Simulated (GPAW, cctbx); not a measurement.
## What do these deviations say about the bonding?

Zn3CdSe4, P-43m (no. 215), a = 5.8452 Å, b = 5.8452 Å, c = 5.8452 Å, α = 90.00°, β = 90.00°, γ = 90.00°.

| atom | mult. | x | y | z |
| --- | --- | --- | --- | --- |
| Cd1 | 1 | 0 | 0 | 0 |
| Se1 | 4 | 0.2610 | 0.2610 | 0.2610 |
| Zn1 | 3 | 0 | 1/2 | 1/2 |

The cell is our own: ordered zincblende alloy in the eight-atom cube, 1 of 4 Zn sites given to Cd.

Absolute values of the static structure factors of the conventional cell from DFT (PBE, GPAW) against free spherical atoms, in electrons:

| hkl | d (Å) | free atoms | crystal |
| --- | --- | --- | --- |
| 010 | 5.845 | 8.27 | 8.21 |
| 011 | 4.133 | 17.04 | 17.05 |
| 111 | 3.375 | 167.45 | 167.71 |
| 020 | 2.923 | 4.72 | 4.08 |
| 021 | 2.614 | 22.38 | 22.41 |
| 121 | 2.386 | 20.21 | 20.20 |
| 022 | 2.067 | 203.62 | 203.33 |
| 122 | 1.948 | 6.98 | 7.06 |
| 030 | 1.948 | 33.89 | 33.89 |
| 031 | 1.848 | 11.78 | 11.83 |

**Question.** Which way does charge move, and which reflections show it best?

Project each element's phase sum on the total phase. At low angle |F| should rise if density moves to atoms that scatter in phase and fall if it moves to atoms that scatter against it.

| hkl | Cd in phase | Se in phase | Zn in phase | change (e) | (%) |
| --- | --- | --- | --- | --- | --- |
| 010 | +1.0 | -0.3 | -1.0 | -0.06 | -0.7 |
| 011 | +1.0 | 0.0 | -1.0 | +0.01 | +0.1 |
| 111 | +0.7 | +2.8 | +2.2 | +0.26 | +0.2 |
| 020 | +1.0 | -4.0 | +3.0 | -0.64 | -13.6 |
| 021 | +1.0 | +0.3 | -1.0 | +0.03 | +0.1 |
| 121 | +0.7 | +0.4 | -0.7 | -0.01 | 0.0 |
| 022 | +1.0 | +3.9 | +3.0 | -0.29 | -0.1 |
| 122 | +1.0 | -0.2 | -1.0 | +0.08 | +1.1 |

Low-angle reflections that set elements apart and change by more than 0.05 e: 010, 020 and 122. The real-space density gives Voronoi charges Cd +0.30, Se -0.26, Zn +0.24 e. The signs that these charges predict hold for 010 and 020 and fail for 122, so the simple rule can't give the direction here. The reflections see the density near the nuclei and the atoms' change of size and shape; Voronoi cells count what crosses the midplanes.

Measured cost of the runs behind these results (Zn3CdSe4), on shared hosts:

| program | run | level | atoms | k-mesh | cutoff | hardware | wall time |
| --- | --- | --- | --- | --- | --- | --- | --- |
| GPAW | relaxation | PBE | 8 | 4×4×4 | 650 eV | 4 MPI ranks of Arm Neoverse V2 | 3.5 min |
| GPAW | SCF and density | PBE | 8 | 4×4×4 | 600 eV | 4 MPI ranks of Arm Neoverse V2 | 33 s |
| cctbx | structure factors | – | – | – | – | 1 thread of Arm Neoverse V2 | 0.28 s |

Each time is that of one step. Some steps read the files of earlier runs, which need not all be listed here.
